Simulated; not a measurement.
# Gap series from Co(0001) / 4.0 Å vacuum / Co(0001)

Aim: how fast does the conductance fall with the vacuum gap, starting from Co(0001) / 4.0 Å vacuum / Co(0001)?

Program: an electronic-structure code. Level of theory: plane-wave DFT, PBE, PAW files, collinear spin; density and current solved under bias between two reservoirs (Landauer), atoms on ideal sites; PAW set soft_1. Results are calculated unless marked as measured.

**1. The structure**

The cell holds 24 atoms: 24 Co. Cell: a = 2.505 Å, b = 2.505 Å, c = 62.982 Å, α = 90.0°, β = 90.0°, γ = 120.0°. It derives from Co. Regions: left lead, 12 atoms (12 Co); right lead, 12 atoms (12 Co). Vacuum lies along c.

**2. Gap of 4.0 Å**

The density is solved on a 9×9 mesh with one point along the slab's normal, since vacuum closes the cell; the transmission takes a finer 20×20 mesh, because tunnelling weighs small parts of the zone. The current is taken at 300 K, and the energy step of 0.036 eV resolves that Fermi function; the density is filled with the wider smearing of 0.1 eV, which the coarser mesh needs. The outer part of each lead acts as a reservoir.

Contents of input.yaml:

```yaml
crystal:
  lattice:
    - [2.5054, 0.0, 0.0]
    - [-1.2527, 2.1697400466, 0.0]
    - [0.0, 0.0, 62.9823]
  atoms:
    - { symbol: Co, position: [0.3333333333, 0.6666666667, 0.1111423368], spin: 2.0 }
    - { symbol: Co, position: [0.6666666667, 0.3333333333, 0.1436062195], spin: 2.0 }
    - { symbol: Co, position: [0.3333333333, 0.6666666667, 0.1760701022], spin: 2.0 }
    - { symbol: Co, position: [0.6666666667, 0.3333333333, 0.2085339849], spin: 2.0 }
    - { symbol: Co, position: [0.3333333333, 0.6666666667, 0.2409978677], spin: 2.0 }
    - { symbol: Co, position: [0.6666666667, 0.3333333333, 0.2734617504], spin: 2.0 }
    - { symbol: Co, position: [0.3333333333, 0.6666666667, 0.3059256331], spin: 2.0 }
    - { symbol: Co, position: [0.6666666667, 0.3333333333, 0.3383895158], spin: 2.0 }
    - { symbol: Co, position: [0.3333333333, 0.6666666667, 0.3708533985], spin: 2.0 }
    - { symbol: Co, position: [0.6666666667, 0.3333333333, 0.4033172812], spin: 2.0 }
    - { symbol: Co, position: [0.3333333333, 0.6666666667, 0.4357811639], spin: 2.0 }
    - { symbol: Co, position: [0.6666666667, 0.3333333333, 0.4682450466], spin: 2.0 }
    - { symbol: Co, position: [0.6666666667, 0.3333333333, 0.5317549534], spin: 2.0 }
    - { symbol: Co, position: [0.3333333333, 0.6666666667, 0.5642188361], spin: 2.0 }
    - { symbol: Co, position: [0.6666666667, 0.3333333333, 0.5966827188], spin: 2.0 }
    - { symbol: Co, position: [0.3333333333, 0.6666666667, 0.6291466015], spin: 2.0 }
    - { symbol: Co, position: [0.6666666667, 0.3333333333, 0.6616104842], spin: 2.0 }
    - { symbol: Co, position: [0.3333333333, 0.6666666667, 0.6940743669], spin: 2.0 }
    - { symbol: Co, position: [0.6666666667, 0.3333333333, 0.7265382496], spin: 2.0 }
    - { symbol: Co, position: [0.3333333333, 0.6666666667, 0.7590021323], spin: 2.0 }
    - { symbol: Co, position: [0.6666666667, 0.3333333333, 0.7914660151], spin: 2.0 }
    - { symbol: Co, position: [0.3333333333, 0.6666666667, 0.8239298978], spin: 2.0 }
    - { symbol: Co, position: [0.6666666667, 0.3333333333, 0.8563937805], spin: 2.0 }
    - { symbol: Co, position: [0.3333333333, 0.6666666667, 0.8888576632], spin: 2.0 }
magnetization:
  spin_polarized: true
kpoints:
  mp_grid: { grid: [9, 9, 1] }
hamiltonian:
  xc: pbe
  pseudopotentials: { kind: paw, paw: { folder: soft_1 } }
scf:
  occupations: { method: fermi_dirac, width: 0.1 }
  max_iter: 80
output:
  current_voltage:
    leads: [[5, 7], [17, 19]]
    bias: [0.4, 0.8]
    kmesh: [20, 20]
    de: 0.036
    electrode_ends: [11, 12]
  write_potential: true
  write_density: true
  volumetric_format: npy
  elf: true
```

Launch:

```
$ dft run input.yaml --threads 4 --pin off --max-ram 15360MiB --backend cpu --events-out ev --progress --plain --runs-dir out
```

Numbers of over 12 decimals in the logs are rounded to 6 here.

Log:

```text
Engine: dft, aarch64-unknown-linux-gnu
Pseudopotentials: kind: paw
Pseudopotential: Co, paw, valence charge 17, recommended cutoff 420 eV (normal), soft_1/Co.paw
Functional definition: PBE
  parameter kappa = 0.804
  parameter beta = 0.066725
  exchange = pbe_x(kappa = kappa, mu = beta*pi^2/3)
  correlation = pbe_c(beta = beta)
Crystal: 24 atoms, lattice volume = 342.376 Å³
Basis set: ecut = 420 eV, 6673 PW (Γ)
Bands: 274, of which v1, the nominal top of the filled ones, is band 204 counted from 1 (203 counted from 0)
Symmetry: 12 space group operations
Space group: P-6m2 (ITA 187), of the structure as read, at distance tolerance 7.0e-5 Å
Magnetic group: BNS 187.209 (UNI 1439), of the structure as read, at distance tolerance 7.0e-5 Å
k-points: 12 of 81 (time reversal used)
Non-local potential: Co, projectors of the file, l = 0: 3, l = 1: 2, l = 2: 3, l = 3: 1
PAW form: soft (Blöchl's): semilocal exchange-correlation on the pseudo side does not see the compensation charge
PAW one-centre angular grid: Co, 590 points (default); XC on 64 Gauss nodes
Initial density: superposition of atomic densities (neutral atoms: chi_scale 0, normalization atom)
Starting moments: Σ|m| = 48 μB on 24 of 24 sites
Initial wavefunctions: pseudopotential atomic-orbital guess
Functional: x = pbe(κ = 0.804, μ = 0.219515), c = pbe(β = 0.066725)
SCF iter   1: F=—  HF=-123016.700279 eV  |F-HF|=—  |Δ(HF+E_count)|=         —  Δρ=5.35e-2 (↑3.15e-2 ↓5.35e-2)  dr2=4.40e1  dr2_m=1.32e0  M=42.804 μB ∫|m|=44.462 μB  β_m=0.30  ethr=3.10e-3  ⟨swp⟩=6.5  Hψ=25537  notcnv=0  defer=429
Mixer restart at iter 1: flushing history
preconditioner: auto → LDOS  [metal: Δε(μ)=0.007 eV  Ē_g=8.295 eV  σ=0.100 eV  W_gap=0.02  n_scr=56 (ndim 8)  ℏωp=29.5 eV  f_vac=0.195  D(μ)=26.11/eV (n_scr^D=356)]
spin=Collinear: LDOS preconditioning applied to the charge; magnetization (m = ρ↑ − ρ↓) channel mixes plain (no charge-response kernel on spin).
SCF iter   2: F=—  HF=-123009.972282 eV  |F-HF|=—  |Δ(HF+E_count)|=    6.73e0  Δρ=2.78e-2 (↑2.78e-2 ↓1.35e-2)  dr2=3.85e0  dr2_m=7.29e-1  M=42.747 μB ∫|m|=44.931 μB  β_m=0.30  ethr=3.10e-3  ⟨swp⟩=2.8  Hψ=10923  notcnv=0  defer=773
SCF iter   3: F=—  HF=-123015.960031 eV  |F-HF|=—  |Δ(HF+E_count)|=    5.99e0  Δρ=1.59e-2 (↑1.59e-2 ↓9.66e-3)  dr2=1.30e0  dr2_m=2.34e-1  M=41.811 μB ∫|m|=44.350 μB  β_m=0.51  ethr=9.44e-4  ⟨swp⟩=2.6  Hψ=9387  notcnv=0  defer=775
SCF iter   4: F=—  HF=-123023.597933 eV  |F-HF|=—  |Δ(HF+E_count)|=    7.64e0  Δρ=1.19e-2 (↑5.62e-3 ↓1.19e-2)  dr2=4.51e-1  dr2_m=1.12e-1  M=39.713 μB ∫|m|=43.243 μB  β_m=0.75  ethr=3.19e-4  ⟨swp⟩=2.8  Hψ=10481  notcnv=0  defer=775
SCF iter   5: F=—  HF=-123025.183927 eV  |F-HF|=—  |Δ(HF+E_count)|=    1.59e0  Δρ=5.79e-3 (↑5.77e-3 ↓5.79e-3)  dr2=5.15e-1  dr2_m=1.56e-2  M=38.650 μB ∫|m|=42.716 μB  β_m=0.74  ethr=1.11e-4  ⟨swp⟩=2.2  Hψ=12240  notcnv=0  defer=781
SCF iter   6: F=—  HF=-123025.021634 eV  |F-HF|=—  |Δ(HF+E_count)|=   1.62e-1  Δρ=8.99e-3 (↑6.69e-3 ↓8.99e-3)  dr2=4.65e-1  dr2_m=1.70e-2  M=38.134 μB ∫|m|=42.533 μB  β_m=0.59  ethr=1.11e-4  ⟨swp⟩=2.6  Hψ=12554  notcnv=0  defer=806
SCF iter   7: F=—  HF=-123025.144018 eV  |F-HF|=—  |Δ(HF+E_count)|=   1.22e-1  Δρ=1.88e-3 (↑1.73e-3 ↓1.88e-3)  dr2=2.54e-2  dr2_m=6.22e-4  M=38.346 μB ∫|m|=42.597 μB  β_m=0.55  ethr=1.11e-4  ⟨swp⟩=2.0  Hψ=9989  notcnv=0  defer=806
SCF iter   8: F=—  HF=-123025.156554 eV  |F-HF|=—  |Δ(HF+E_count)|=   1.25e-2  Δρ=5.70e-4 (↑5.70e-4 ↓3.28e-4)  dr2=1.61e-3  dr2_m=1.23e-4  M=38.431 μB ∫|m|=42.637 μB  β_m=0.60  ethr=6.21e-6  ⟨swp⟩=2.7  Hψ=12269  notcnv=0  defer=805
SCF iter   9: F=—  HF=-123025.156888 eV  |F-HF|=—  |Δ(HF+E_count)|=   3.34e-4  Δρ=2.48e-4 (↑2.48e-4 ↓1.54e-4)  dr2=2.89e-4  dr2_m=3.17e-5  M=38.444 μB ∫|m|=42.641 μB  β_m=0.57  ethr=3.95e-7  ⟨swp⟩=2.2  Hψ=10336  notcnv=0  defer=802
SCF iter  10: F=—  HF=-123025.156830 eV  |F-HF|=—  |Δ(HF+E_count)|=   5.78e-5  Δρ=6.96e-5 (↑5.76e-5 ↓6.96e-5)  dr2=1.12e-4  dr2_m=8.56e-6  M=38.445 μB ∫|m|=42.641 μB  β_m=0.65  ethr=7.09e-8  ⟨swp⟩=2.8  Hψ=11898  notcnv=0  defer=803
SCF iter  11: F=—  HF=-123025.156843 eV  |F-HF|=—  |Δ(HF+E_count)|=   1.36e-5  Δρ=3.50e-5 (↑3.41e-5 ↓3.50e-5)  dr2=1.55e-5  dr2_m=4.35e-7  M=38.442 μB ∫|m|=42.640 μB  β_m=0.58  ethr=2.75e-8  ⟨swp⟩=1.7  Hψ=7444  notcnv=0  defer=803
SCF iter  12: F=—  HF=-123025.156842 eV  |F-HF|=—  |Δ(HF+E_count)|=   9.31e-7  Δρ=1.20e-5 (↑1.05e-5 ↓1.20e-5)  dr2=1.62e-6  dr2_m=1.98e-7  M=38.441 μB ∫|m|=42.640 μB  β_m=0.61  ethr=3.79e-9  ⟨swp⟩=2.3  Hψ=9854  notcnv=0  defer=803
SCF iter  13: F=—  HF=-123025.156843 eV  |F-HF|=—  |Δ(HF+E_count)|=   5.11e-7  Δρ=9.21e-6 (↑9.21e-6 ↓7.26e-6)  dr2=6.62e-7  dr2_m=6.37e-8  M=38.441 μB ∫|m|=42.640 μB  β_m=0.56  ethr=3.98e-10  ⟨swp⟩=2.7  Hψ=11765  notcnv=0  defer=803
SCF iter  14: F=—  HF=-123025.156843 eV  |F-HF|=—  |Δ(HF+E_count)|=   1.70e-8  Δρ=5.13e-6 (↑5.13e-6 ↓4.90e-6)  dr2=2.86e-7  dr2_m=2.41e-8  M=38.441 μB ∫|m|=42.640 μB  β_m=0.58  ethr=1.62e-10  ⟨swp⟩=2.5  Hψ=11678  notcnv=0  defer=803
SCF iter  15: F=—  HF=-123025.156843 eV  |F-HF|=—  |Δ(HF+E_count)|=   7.87e-8  Δρ=2.74e-6 (↑2.07e-6 ↓2.74e-6)  dr2=3.53e-8  dr2_m=7.61e-9  M=38.441 μB ∫|m|=42.640 μB  β_m=0.53  ethr=7.01e-11  ⟨swp⟩=2.5  Hψ=10096  notcnv=0  defer=803
SCF iter  16: F=-123025.156843 eV  HF=-123025.156843 eV  |F-HF|=6.07e-8  |Δ(HF+E_count)|=   1.95e-9  Δρ=2.01e-6 (↑1.04e-6 ↓2.01e-6)  dr2=6.81e-8  dr2_m=2.20e-9  M=38.441 μB ∫|m|=42.640 μB  ethr=8.64e-12  ⟨swp⟩=11.9  Hψ=36841  notcnv=0
SCF 1 converged in 16 iterations: F = -123025.156843 eV  dr2 = 6.81e-8
  greatest PAW one-centre occupation: 1.001 electrons in one spin orbital (limit 2), on the Co atom at site 12 (counted from 0), in its partial waves of l = 1
bias +0 V, iteration  1: dr2 8.92e-2 eV, mean Fermi level 13.1385 eV
bias +0 V, iteration  2: dr2 4.01e-2 eV, mean Fermi level 13.1399 eV
bias +0 V, iteration  3: dr2 6.23e-3 eV, mean Fermi level 13.1368 eV
bias +0 V, iteration  4: dr2 1.44e-3 eV, mean Fermi level 13.1427 eV
bias +0 V, iteration  5: dr2 4.11e-4 eV, mean Fermi level 13.1411 eV
bias +0 V, iteration  6: dr2 5.79e-5 eV, mean Fermi level 13.1389 eV
bias +0 V, iteration  7: dr2 2.31e-5 eV, mean Fermi level 13.1393 eV
bias +0 V, iteration  8: dr2 2.48e-5 eV, mean Fermi level 13.1399 eV
bias +0 V, iteration  9: dr2 4.17e-6 eV, mean Fermi level 13.1401 eV
bias +0 V, iteration 10: dr2 1.31e-6 eV, mean Fermi level 13.1400 eV
bias +0 V, iteration 11: dr2 1.41e-6 eV, mean Fermi level 13.1400 eV
bias +0 V, iteration 12: dr2 7.71e-7 eV, mean Fermi level 13.1400 eV
bias +0 V, iteration 13: dr2 1.63e-7 eV, mean Fermi level 13.1399 eV
bias +0 V, iteration 14: dr2 4.61e-8 eV, mean Fermi level 13.1400 eV
bias +0.4 V, iteration  1: dr2 5.34e2 eV, mean Fermi level 13.1363 eV
bias +0.4 V, iteration  2: dr2 2.30e2 eV, mean Fermi level 13.1434 eV
bias +0.4 V, iteration  3: dr2 1.48e0 eV, mean Fermi level 13.1431 eV
bias +0.4 V, iteration  4: dr2 1.17e0 eV, mean Fermi level 13.1379 eV
bias +0.4 V, iteration  5: dr2 5.40e-2 eV, mean Fermi level 13.1527 eV
bias +0.4 V, iteration  6: dr2 8.99e-3 eV, mean Fermi level 13.1391 eV
bias +0.4 V, iteration  7: dr2 4.93e-2 eV, mean Fermi level 13.1434 eV
bias +0.4 V, iteration  8: dr2 3.77e-3 eV, mean Fermi level 13.1375 eV
bias +0.4 V, iteration  9: dr2 1.77e-3 eV, mean Fermi level 13.1439 eV
bias +0.4 V, iteration 10: dr2 1.51e-3 eV, mean Fermi level 13.1424 eV
bias +0.4 V, iteration 11: dr2 5.86e-4 eV, mean Fermi level 13.1422 eV
bias +0.4 V, iteration 12: dr2 5.65e-5 eV, mean Fermi level 13.1420 eV
bias +0.4 V, iteration 13: dr2 1.95e-5 eV, mean Fermi level 13.1420 eV
bias +0.4 V, iteration 14: dr2 5.51e-6 eV, mean Fermi level 13.1420 eV
bias +0.4 V, iteration 15: dr2 2.43e-6 eV, mean Fermi level 13.1420 eV
bias +0.4 V, iteration 16: dr2 1.04e-6 eV, mean Fermi level 13.1420 eV
bias +0.4 V, iteration 17: dr2 2.90e-7 eV, mean Fermi level 13.1420 eV
bias +0.4 V, iteration 18: dr2 6.45e-8 eV, mean Fermi level 13.1420 eV
bias +0.8 V, iteration  1: dr2 5.14e-1 eV, mean Fermi level 13.1434 eV
bias +0.8 V, iteration  2: dr2 2.89e-1 eV, mean Fermi level 13.1444 eV
bias +0.8 V, iteration  3: dr2 4.71e-3 eV, mean Fermi level 13.1430 eV
bias +0.8 V, iteration  4: dr2 1.00e-2 eV, mean Fermi level 13.1452 eV
bias +0.8 V, iteration  5: dr2 9.82e-3 eV, mean Fermi level 13.1431 eV
bias +0.8 V, iteration  6: dr2 2.94e-3 eV, mean Fermi level 13.1440 eV
bias +0.8 V, iteration  7: dr2 1.88e-3 eV, mean Fermi level 13.1436 eV
bias +0.8 V, iteration  8: dr2 3.04e-4 eV, mean Fermi level 13.1439 eV
bias +0.8 V, iteration  9: dr2 9.34e-6 eV, mean Fermi level 13.1437 eV
bias +0.8 V, iteration 10: dr2 8.78e-6 eV, mean Fermi level 13.1438 eV
bias +0.8 V, iteration 11: dr2 8.77e-6 eV, mean Fermi level 13.1437 eV
bias +0.8 V, iteration 12: dr2 4.57e-6 eV, mean Fermi level 13.1437 eV
bias +0.8 V, iteration 13: dr2 6.66e-7 eV, mean Fermi level 13.1437 eV
bias +0.8 V, iteration 14: dr2 2.81e-7 eV, mean Fermi level 13.1437 eV
bias +0.8 V, iteration 15: dr2 5.99e-8 eV, mean Fermi level 13.1437 eV
transmission: 284 of 2816 steps passed
transmission: 564 of 2816 steps passed
[...]
transmission: 2816 of 2816 steps passed
WARN: The output density's exchange-correlation potential varies sharply where the density is thin. Do not read a vacuum level from v_tot or v_xc, or from such a field of the output density. On a cell that repeats whose density bears no net charge and no dipole along the vacuum's axis use v_es (v_loc + v_h of the components); under efield.dipole_correction with no amplitude use v_es + v_field, which holds any externa [...]
SCF converged after 16 iterations
Magnetization: 38.4407 μB (223.2203 up, 184.7797 down)
Absolute magnetization: 42.6871 μB (∫|ρ↑−ρ↓|, with the PAW one-centre terms)
Spin contamination: 0.7555 ħ² per cell (⟨S²⟩ above its minimum at these occupations)
Per-site moments (μB) at R_I (Å): [(1.770374, 1.033141), (1.688324, 1.033141), (1.650530, 1.033141), (1.656264, 1.033141), (1.655032, 1.033141), (1.652862, 1.033141), (1.654135, 1.033141), (1.656349, 1.033141), (1.655580, 1.033141), (1.647813, 1.033141), (1.684803, 1.033141), (1.775922, 1.033141), (1.775922, 1.033141), (1.684803, 1.033141), (1.647813, 1.033141), (1.655580, 1.033141), (1.656349, 1.033141), (1.654135, 1.033141), (1.652862, 1.033141), (1.655032, 1.033141), (1.656264, 1.033141), (1.650530, 1.033141), (1.688324, 1.033141), (1.770374, 1.033141)]
Free energy (F): -123025.156843 eV
Harris-Foulkes:  -123025.156843 eV  (|F-HF|=6.07e-8)
Internal energy: -123024.344869 eV  (E = F + TS)
E sigma→0 (E₀):  -123024.750856 eV
Entropy (-TS):   -0.811974 eV (-33.832 meV/atom)
Fermi energy:    13.136484 eV
--- Per-component energies (eV) ---
  E_band       = -8107.827208
  E_kinetic    = 6984.758150
  E_local      = -975683.098944  (includes V_loc(G=0)·N_el)
  E_nonlocal   = 10429.391270
  E_hartree    = 483150.492164
  E_xc         = -2202.066951
  E_vxc        = -2833.352835  (∫ρ·V_xc dr)
  E_paw        = -37720.302941  (= ΣΔE_a)
  E_vpaw       = -13306.774656  (= ΣTr[D̂ρ^β])
  E_aug_tail   = -0.000323  (compensation charges beyond the density's cutoff)
  E_ewald      = 392016.482706
  E_smearing   = -0.811974  (= −TS)
  E_closure    = 0.000000  (closes the sum)
  Σ components = -123025.156843   (vs F -123025.156843, Δ=0.00e0)
--- Band table (eV; the first three rows and the last of 24) ---
  k-point 0 ↑: bands = [... 200 lower, 11.5983, 11.5987, 11.5987, 11.6304, 11.7483, 11.7483, 11.7488, 11.7488, ... 66 higher]
  k-point 1 ↑: bands = [... 200 lower, 11.4014, 11.4019, 11.4258, 11.5014, 11.5419, 11.5546, 11.5552, 11.6266, ... 66 higher]
  k-point 2 ↑: bands = [... 200 lower, 11.5027, 11.5028, 11.5401, 11.5406, 11.6147, 11.6153, 11.6255, 11.6788, ... 66 higher]
  k-point 11 ↓: bands = [... 200 lower, 14.0286, 14.0288, 14.0742, 14.0754, 14.0762, 14.0769, 14.0821, 14.0830, ... 66 higher]
--- Current–voltage curve ---
  leads      : [5, 7] from 7.00 to 29.49 and [17, 19] from 33.49 to 55.98 Å, reservoirs outside 21.31 and 41.67
  electrodes : end at 29.49 and 33.49 Å
  density    : 289 bands, filled at a thermal energy of 1.000e-1 eV; current at 300 K
  bias (V)   current (A)   every other point   every other energy   edges, levels   drop (V)   electrons moved   misfit (meV)   iterations
        +0      0.0000e0            0.0000e0             0.0000e0        0.0000e0     +0.000            0.00e0           45.1   14
      +0.4     5.0485e-6           4.9818e-6            5.0639e-6       3.8847e-8     +0.351           3.35e-3           65.5   18
      +0.8     9.4643e-6           9.6778e-6            9.5274e-6       2.3569e-7     +0.711           8.45e-3           72.3   15
  At 0 V the conductance is 1.6522e-5 S, 3.0393e14 S/m².
```

Elapsed: 26 min, on 4 threads of Arm Neoverse V1, shared host; peak memory 4 GiB.

Numbers from this step:

- free energy: -123025.1568 eV
- energy at zero smearing: -123024.7509 eV
- Fermi energy: 13.14 eV
- magnetization: 38.44 μB
- absolute magnetization: 42.69 μB
- conductance at 0 V: 3.04e14 S/m²
- conductance at 0 V per cell: 0.2132 G₀
- current at 0.4 V: 5.05e-6 A
- voltage drop at 0.4 V: 0.3510 V
- current at 0.8 V: 9.46e-6 A
- voltage drop at 0.8 V: 0.7109 V
- cell area: 5.436 Å²
- I/V at the lowest positive bias, per cell: 0.1629 G₀

Cell area 5.436 Å². Table of current through one cell by bias:

| bias (V) | I (μA) | current ampere up (μA) | current_ampere down (μA) |
| --- | --- | --- | --- |
| 0.000 | 0 | 0 | 0 |
| 0.400 | 5.05 | 2.94 | 2.11 |
| 0.800 | 9.46 | 5.59 | 3.88 |

Curves for up to five of the biases; the window between the two Fermi levels is ±V/2. Transmission per spin, zone mean, spin up against energy, zero at the mean Fermi level; read off at these points:

| energy (eV) | 0 V | 0.4 V | 0.8 V |
| --- | --- | --- | --- |
| -0.684 | - | - | 0.106 |
| -0.648 | - | - | 0.123 |
| -0.576 | - | - | 0.138 |
| -0.540 | - | - | 0.153 |
| -0.504 | - | - | 0.146 |
| -0.432 | - | 0.149 | 0.148 |
| -0.396 | - | 0.162 | 0.161 |
| -0.360 | - | 0.164 | 0.156 |
| -0.324 | - | 0.166 | 0.160 |
| -0.252 | 0.177 | 0.168 | 0.157 |
| -0.216 | 0.180 | 0.173 | 0.170 |
| -0.180 | 0.183 | 0.182 | 0.171 |
| -0.108 | 0.189 | 0.186 | 0.173 |
| -0.072 | 0.193 | 0.188 | 0.164 |
| -0.036 | 0.187 | 0.191 | 0.172 |
| 0.000 | 0.195 | 0.193 | 0.180 |
| 0.036 | 0.197 | 0.194 | 0.183 |
| 0.072 | 0.199 | 0.194 | 0.186 |
| 0.108 | 0.201 | 0.183 | 0.189 |
| 0.180 | 0.209 | 0.197 | 0.195 |
| 0.216 | 0.212 | 0.199 | 0.199 |
| 0.252 | 0.217 | 0.202 | 0.201 |
| 0.324 | - | 0.211 | 0.205 |
| 0.360 | - | 0.213 | 0.208 |
| 0.396 | - | 0.224 | 0.210 |
| 0.432 | - | 0.227 | 0.211 |
| 0.504 | - | - | 0.214 |
| 0.540 | - | - | 0.211 |
| 0.576 | - | - | 0.222 |
| 0.648 | - | - | 0.227 |
| 0.684 | - | - | 0.228 |

Curves for up to five of the biases; the window between the two Fermi levels is ±V/2. Table of transmission per spin, zone mean, spin down by energy, zero at the mean Fermi level; read off at these points:

| energy (eV) | 0 V | 0.4 V | 0.8 V |
| --- | --- | --- | --- |
| -0.684 | - | - | 0.118 |
| -0.648 | - | - | 0.108 |
| -0.612 | - | - | 0.0441 |
| -0.576 | - | - | 0.0694 |
| -0.540 | - | - | 0.0840 |
| -0.504 | - | - | 0.0767 |
| -0.468 | - | 0.0557 | 0.0750 |
| -0.432 | - | 0.0525 | 0.0863 |
| -0.396 | - | 0.0934 | 0.107 |
| -0.360 | - | 0.109 | 0.0882 |
| -0.324 | - | 0.0777 | 0.0892 |
| -0.288 | 0.104 | 0.0674 | 0.114 |
| -0.252 | 0.0998 | 0.0836 | 0.0931 |
| -0.216 | 0.150 | 0.0715 | 0.0865 |
| -0.180 | 0.155 | 0.0627 | 0.0929 |
| -0.144 | 0.167 | 0.0947 | 0.0662 |
| -0.108 | 0.191 | 0.113 | 0.0596 |
| -0.072 | 0.238 | 0.129 | 0.0683 |
| -0.036 | 0.260 | 0.139 | 0.0815 |
| 0.000 | 0.227 | 0.157 | 0.0832 |
| 0.036 | 0.205 | 0.131 | 0.124 |
| 0.072 | 0.250 | 0.135 | 0.128 |
| 0.108 | 0.248 | 0.172 | 0.178 |
| 0.144 | 0.198 | 0.184 | 0.166 |
| 0.180 | 0.197 | 0.182 | 0.182 |
| 0.216 | 0.186 | 0.186 | 0.165 |
| 0.252 | 0.227 | 0.169 | 0.188 |
| 0.288 | 0.223 | 0.152 | 0.221 |
| 0.324 | - | 0.146 | 0.207 |
| 0.360 | - | 0.164 | 0.170 |
| 0.396 | - | 0.166 | 0.168 |
| 0.432 | - | 0.175 | 0.153 |
| 0.468 | - | 0.188 | 0.188 |
| 0.504 | - | - | 0.176 |
| 0.540 | - | - | 0.173 |
| 0.576 | - | - | 0.157 |
| 0.612 | - | - | 0.175 |
| 0.648 | - | - | 0.166 |
| 0.684 | - | - | 0.203 |

Open channels of the leads at 0 V, zone mean against energy, zero at the Fermi level:

| energy (eV) | channels left up | channels_left down | channels right up | channels_right down |
| --- | --- | --- | --- | --- |
| -0.288 | 0.557 | 1.21 | 0.557 | 1.21 |
| -0.252 | 0.555 | 1.28 | 0.555 | 1.28 |
| -0.216 | 0.555 | 1.31 | 0.555 | 1.31 |
| -0.180 | 0.54 | 1.19 | 0.54 | 1.19 |
| -0.144 | 0.54 | 1.27 | 0.54 | 1.27 |
| -0.108 | 0.54 | 1.32 | 0.54 | 1.32 |
| -0.072 | 0.54 | 1.41 | 0.54 | 1.41 |
| -0.036 | 0.51 | 1.35 | 0.51 | 1.35 |
| 0.000 | 0.54 | 1.32 | 0.54 | 1.32 |
| 0.036 | 0.54 | 1.27 | 0.54 | 1.27 |
| 0.072 | 0.54 | 1.29 | 0.54 | 1.29 |
| 0.108 | 0.6 | 1.26 | 0.6 | 1.26 |
| 0.144 | 0.6 | 1.23 | 0.6 | 1.23 |
| 0.180 | 0.6 | 1.28 | 0.6 | 1.28 |
| 0.216 | 0.66 | 1.27 | 0.66 | 1.27 |
| 0.252 | 0.72 | 1.26 | 0.72 | 1.26 |
| 0.288 | 0.705 | 1.20 | 0.705 | 1.20 |

The Hartree potential energy less that at 0 V, planar mean by z:

| z (Å) | 0.4 V (eV) | 0.8 V (eV) |
| --- | --- | --- |
| 2 | 0.0781 | 0.156 |
| 4 | 0.153 | 0.306 |
| 6 | 0.203 | 0.406 |
| 8 | 0.202 | 0.404 |
| 10 | 0.201 | 0.402 |
| 12 | 0.198 | 0.396 |
| 14 | 0.194 | 0.389 |
| 16 | 0.189 | 0.378 |
| 18 | 0.184 | 0.368 |
| 20 | 0.179 | 0.358 |
| 22 | 0.174 | 0.352 |
| 24 | 0.164 | 0.338 |
| 26 | 0.163 | 0.338 |
| 28 | 0.147 | 0.312 |
| 30 | 0.153 | 0.312 |
| 32 | -0.0737 | -0.156 |
| 34 | -0.164 | -0.349 |
| 36 | -0.161 | -0.343 |
| 38 | -0.174 | -0.355 |
| 40 | -0.175 | -0.356 |
| 42 | -0.179 | -0.361 |
| 44 | -0.183 | -0.368 |
| 46 | -0.186 | -0.373 |
| 48 | -0.191 | -0.383 |
| 50 | -0.195 | -0.390 |
| 52 | -0.197 | -0.394 |
| 54 | -0.198 | -0.395 |
| 56 | -0.198 | -0.396 |
| 58 | -0.180 | -0.362 |
| 60 | -0.109 | -0.221 |
| 62 | -0.0345 | -0.0702 |

(Part 1 of 2 ends here.)

[Logs are printed without paths, hosts, clocks, repeated set-up lines and the standing remarks that a program may print on its own settings, such as how far it seeks lower states.]

[Hosts, paths, dates, database ids (printed as entryN), source tags and the programs' standing remarks are cut or masked in the printed files.]
